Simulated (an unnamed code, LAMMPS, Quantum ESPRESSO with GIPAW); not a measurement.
# From local structure to NMR parameters in Si5Al4Li14O23

The model is an aluminosilicate glass of 46 atoms, Si5Al4Li14O23, relaxed by DFT.

| atom | surroundings | further | mean bond (Å) | bridge angle (°) |
| --- | --- | --- | --- | --- |
| Al6 | Al[4] | next 1 Al, 3 Si | 1.767 | 134 |
| Al7 | Al[4] | next 1 Al, 2 Si | 1.787 | 120 |
| Al8 | Al[4] | next 2 Si | 1.782 | 131 |
| Al9 | Al[4] | next 2 Al, 2 Si | 1.778 | 138 |
| Li10 | Li[5] | - | 2.201 | - |
| Li11 | Li[4] | - | 2.206 | - |
| Li12 | Li[5] | - | 2.164 | - |
| Li13 | Li[4] | - | 1.936 | - |
| Li14 | Li[4] | - | 2.027 | - |
| Li15 | Li[4] | - | 2.047 | - |
| Li16 | Li[4] | - | 2.024 | - |
| Li17 | Li[4] | - | 2.114 | - |
| Li18 | Li[4] | - | 2.055 | - |
| Li19 | Li[4] | - | 2.015 | - |
| Li20 | Li[5] | - | 2.141 | - |
| Li21 | Li[4] | - | 2.101 | - |
| Li22 | Li[5] | - | 2.120 | - |
| Li23 | Li[3] | - | 1.887 | - |
| O24 | bridging Al-O-Al | near 2 Li | 1.783 | 115 |
| O25 | bridging Al-O-Si | near 1 Li | 1.709 | 138 |
| O26 | bridging Al-O-Si | near 1 Li | 1.722 | 137 |
| O27 | non-bridging Al-O | near 4 Li | 1.762 | - |
| O28 | bridging Al-O-Si | near 2 Li | 1.737 | 126 |
| O29 | bridging Al-O-Si | near 2 Li | 1.728 | 121 |
| O30 | non-bridging Al-O | near 4 Li | 1.738 | - |
| O31 | bridging Al-O-Al | near 3 Li | 1.757 | 143 |
| O32 | bridging Al-O-Si | near 2 Li | 1.735 | 121 |
| O33 | non-bridging Si-O | near 4 Li | 1.620 | - |
| O34 | non-bridging Al-O | near 3 Li | 1.726 | - |
| O35 | bridging Al-O-Si | near 2 Li | 1.708 | 149 |
| O36 | bridging Si-O-Si | near 2 Li | 1.679 | 130 |
| O37 | non-bridging Si-O | near 3 Li | 1.606 | - |
| O38 | non-bridging Si-O | near 3 Li | 1.617 | - |
| O39 | non-bridging Si-O | near 3 Li | 1.642 | - |
| O40 | non-bridging Si-O | near 4 Li | 1.647 | - |
| O41 | non-bridging Si-O | near 3 Li | 1.619 | - |
| O42 | bridging Al-O-Si | near 2 Li | 1.728 | 124 |
| O43 | bridging Al-O-Si | near 2 Li | 1.724 | 125 |
| O44 | non-bridging Si-O | near 3 Li | 1.632 | - |
| O45 | bridging Al-O-Si | near 2 Li | 1.741 | 157 |
| O46 | bridging Si-O-Si | near 2 Li | 1.669 | 162 |

Estimate the calculated NMR parameters of the sites listed (PBE; shieldings by GIPAW, field gradients by a separate PAW run).

Reference lines, from the same functional and files: 7Li: δ = (88.02 − σ), zero at aqueous Li+, fitted to 7 measured sites in Li2CO3, Li2O, Li2S, Li2Si2O5, Li3PO4, LiF and SrLi2SiO4, with a scatter of 0.56 ppm (standard error over the points kept); 17O: δ = (263.5 − σ) / 1.182, zero at liquid water, fitted to 7 measured sites in Al2O3, Li2SO4·H2O, MgO, Na2Si2O5 and SiO2, with a scatter of 5.0 ppm (standard error over the points kept); 27Al: δ = (560.1 − σ) / 0.902, zero at aqueous Al3+, fitted to 7 measured sites in Al2O3, Al2PO4(OH)3, Al2SiO5, AlOOH, AlPO4 and Na2Al2B2O7, with a scatter of 4.0 ppm (standard error over the points kept). Those crystals were relaxed in atoms and cell by the unnamed code on the PAW set used for this model (soft_1). The σ that goes into the lines is σ_iso plus the shape term of a spherical sample, 7.7 ppm here. Of the shifts, all of 27Al (fitted from 12.6 to 70.3 ppm) lie beyond the fitted range, where the error can exceed the scatter.

σ_iso holds no macroscopic shape term. C_Q is for 7Li, 17O and 27Al.

| atom | σ_iso (ppm) | span (ppm) | δ_iso (ppm) | C_Q (MHz) | η_Q |
| --- | --- | --- | --- | --- | --- |
| Al6 | 485.1 | 27.1 | 74.4 | 2.53 | 0.86 |
| Al7 | 472.2 | 64.4 | 88.8 | -7.57 | 0.24 |
| Al8 | 472.8 | 84.1 | 88.1 | 10.40 | 0.20 |
| Al9 | 487.2 | 32.8 | 72.2 | 6.44 | 0.34 |
| Li10 | 80.80 | 9.5 | -0.52 | -0.350 | 0.42 |
| Li11 | 81.01 | 15.7 | -0.74 | 0.342 | 0.68 |
| Li12 | 81.10 | 6.3 | -0.83 | 0.190 | 0.98 |
| Li13 | 79.13 | 12.7 | 1.14 | 0.296 | 0.16 |
| Li14 | 79.82 | 12.1 | 0.45 | -0.257 | 0.59 |
| Li15 | 79.76 | 13.9 | 0.51 | 0.327 | 0.83 |
| Li16 | 79.56 | 16.9 | 0.72 | 0.341 | 0.72 |
| Li17 | 80.51 | 12.2 | -0.24 | -0.330 | 0.76 |
| Li18 | 79.51 | 17.7 | 0.76 | 0.429 | 0.29 |
| Li19 | 79.63 | 10.9 | 0.64 | -0.262 | 0.23 |
| Li20 | 80.21 | 7.2 | 0.06 | -0.209 | 0.48 |
| Li21 | 80.27 | 11.5 | 0.00 | -0.199 | 0.57 |
| Li22 | 80.36 | 10.1 | -0.09 | 0.280 | 0.40 |
| Li23 | 79.27 | 16.4 | 1.00 | -0.403 | 0.45 |
| O24 | 219.8 | - | 30.5 | -2.15 | 0.62 |
| O25 | 195.3 | - | 51.2 | -4.74 | 0.47 |
| O26 | 193.8 | - | 52.4 | -4.06 | 0.53 |
| O27 | 205.2 | - | 42.8 | -1.94 | 0.61 |
| O28 | 191.3 | - | 54.6 | -3.69 | 0.29 |
| O29 | 183.3 | - | 61.4 | -3.02 | 0.69 |
| O30 | 209.0 | - | 39.5 | -0.83 | 0.55 |
| O31 | 221.4 | - | 29.0 | -2.66 | 0.05 |
| O32 | 197.9 | - | 48.9 | -3.79 | 0.54 |
| O33 | 195.1 | - | 51.3 | -3.14 | 0.31 |
| O34 | 193.5 | - | 52.7 | -1.62 | 0.91 |
| O35 | 210.7 | - | 38.1 | -4.57 | 0.29 |
| O36 | 179.5 | - | 64.6 | -5.16 | 0.61 |
| O37 | 182.2 | - | 62.3 | -3.31 | 0.23 |
| O38 | 194.8 | - | 51.6 | -3.27 | 0.16 |
| O39 | 188.7 | - | 56.7 | -3.20 | 0.18 |
| O40 | 188.3 | - | 57.1 | -3.13 | 0.24 |
| O41 | 194.5 | - | 51.9 | -3.39 | 0.12 |
| O42 | 182.6 | - | 61.9 | -4.34 | 0.21 |
| O43 | 192.8 | - | 53.2 | -3.73 | 0.19 |
| O44 | 187.2 | - | 58.0 | -3.09 | 0.18 |
| O45 | 208.7 | - | 39.8 | -4.60 | 0.16 |
| O46 | 192.1 | - | 53.8 | -6.24 | 0.14 |

The 7Li shift falls as the mean bond lengthens (correlation -0.93 over 14 atoms). Non-bridging oxygens have smaller couplings than bridging ones (mean P_Q 2.7 against 4.2 MHz), as their bonds to the modifiers are more ionic. Al-O-Si bridges have a mean P_Q of 4.2 MHz and Si-O-Si bridges 5.9 MHz, the drop that parts them in ¹⁷O MQMAS. Over the 9 sites of class Li[4], δ_iso falls with the mean bond length, by 0.074 ppm for each 0.01 Å (correlation -0.96). Over the 9 sites of class bridging Al-O-Si, δ_iso falls with the mean bridging angle, by 0.51 ppm for each degree (correlation -0.82). The shares of structural units belong to this one small cell, cooled at 20 K/ps, and are not those of a real glass; strain and the lack of motion tend to raise C_Q of tetrahedral and modifier sites. Non-bridging oxygen on aluminium is rare in real glasses unless modifiers are in large excess, and a fast quench makes more of it. In tests on four oxide crystals this set-up gave field gradients 4 to 9 % above those of a second PAW code at oxygen, and 6 % below at Al in corundum. The response used a single k-point, (¼, ¼, ¼). In tests on three oxide cells of about 25 atoms that left errors of 1 to 3.5 ppm on Si and Al, under 1 ppm on B, Li and H and 5 to 12 ppm on O (r.m.s., against a shifted 2×2×2 mesh); other nuclei were not tested. Spans missed by up to 10 ppm on Si and Al and by tens of ppm on O, so none are given for anions.

Wall times in the study that this comes from, which may hold more runs than are used here (PBE, Li14Al4Si5O23, 46 atoms), on shared hosts:

| program | run | k-mesh | cutoff | hardware | wall time |
| --- | --- | --- | --- | --- | --- |
| unnamed code | SCF and fields at the nuclei | 2×2×2 | 420 eV | 4 threads of Arm Neoverse V2 | 16 s |

Each time is that of one step. Some steps read the files of earlier runs, which need not all be listed here.

[Hosts, paths, dates, database ids (printed as entryN), source tags and the programs' standing remarks are cut or masked in the printed files.]

[Where a shifted k mesh is named, it is that of the shielding runs; field gradients and relaxations by the unnamed code can have run on the unshifted mesh.]

[This study's Quantum ESPRESSO runs used a patched development version (8.0dev).]
